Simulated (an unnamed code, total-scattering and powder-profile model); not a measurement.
# What does this PDF say?

The sample is crystalline CaTi. G(r) = 4πr[ρ(r) − ρ₀] is calculated in real space: each pair gives a Gaussian of variance (Ui + Uj)(1 − δ₂/r² + Qbroad²r²) and weight bi bj/⟨b⟩², damped by exp(−(Qdamp r)²/2) and cut at Qmax. Settings: neutron weights, Uiso Ti 0.0094, Ca 0.0079 Å², Qmax 40 Å⁻¹, Qdamp 0.02 Å⁻¹, Qbroad 0 Å⁻¹, δ₂ 1 Å², r up to 12.0 Å.

```text
 1.00  -0.47   1.20  -0.57   1.40  -0.66   1.60  -0.75
 1.80  -0.85   2.00  -0.94   2.20  -1.04   2.40  -0.67
 2.60  17.31   2.80  65.31   3.00  61.92   3.20 166.31
 3.40 -37.38   3.60 -125.18   3.80   4.21   4.00  87.66
 4.20  14.61   4.40  39.06   4.60  95.35   4.80  10.29
 5.00   0.48   5.20  14.36   5.40 -41.95   5.60 -117.21
 5.80 -151.99   6.00  53.25   6.20   5.00   6.40  26.09
 6.60   1.47   6.80 -63.10   7.00  54.82   7.20 108.50
 7.40  -4.52   7.60 -37.89   7.80 -83.27   8.00 -74.74
 8.20 -38.65   8.40 -111.06   8.60 -83.46   8.80  48.10
 9.00  39.30   9.20 -116.49   9.40 -90.58   9.60   6.47
 9.80  13.63  10.00  84.72  10.20  51.51  10.40 -12.81
10.60 -18.75  10.80  83.57  11.00 -58.01  11.20 -75.00
11.40  68.19  11.60  21.90  11.80   8.41  12.00  -7.73
```
(pairs of r in Å and G in Å⁻²)

Q: Which pairs make the first peaks, at what distances and how many?

| maximum (Å) | G (Å⁻²) | heaviest pairs near it |
| --- | --- | --- |
| 3.20 | 166.4 | Ca–Ca 3.205 Å, 4 per Ca on average; Ti–Ti 3.205 Å, 4 per Ti on average |
| 4.01 | 87.8 | Ca–Ca 4.008 Å, 4 per Ca on average |

Weights bi bj/⟨b⟩² an atom pair: Ti–Ti 29.69, Ti–Ca -40.58, Ca–Ca 55.48.

Pairs of Ti with the other elements have negative weight and lower G where they fall. Further pairs under 3.3 Å, not among the heaviest above: Ti–Ti 2.804 Å, 4 per Ti.

Below the shortest distance G follows −4πρ₀r with ρ₀ = 0.0375 Å⁻³, a slope of -0.472 Å⁻³. The cut at Qmax adds ripples of period 2π/Qmax = 0.16 Å.

The structure:

Space group P4/nmm (no. 129, origin choice 1), a = 3.2050 Å, c = 10.3731 Å.

| site | atom | x | y | z |
| --- | --- | --- | --- | --- |
| 2c | Ti | 1/2 | 0 | 0.4204 |
| 2c | Ca | 1/2 | 0 | 0.8406 |

A made-up structure: cell and coordinates come from a PBE relaxation of a made-up starting structure.

Measured cost: 8.8 s on 4 threads of Arm Neoverse V2, shared host (unnamed code, cell relaxation, PBE, CaTi, 4 atoms, k-mesh 8×8×3, cutoff 420 eV).

[Logs are printed without paths, hosts, clocks, repeated set-up lines and the standing remarks that a program may print on its own settings, such as how far it seeks lower states.]

[A formula made up here can match a known compound.]
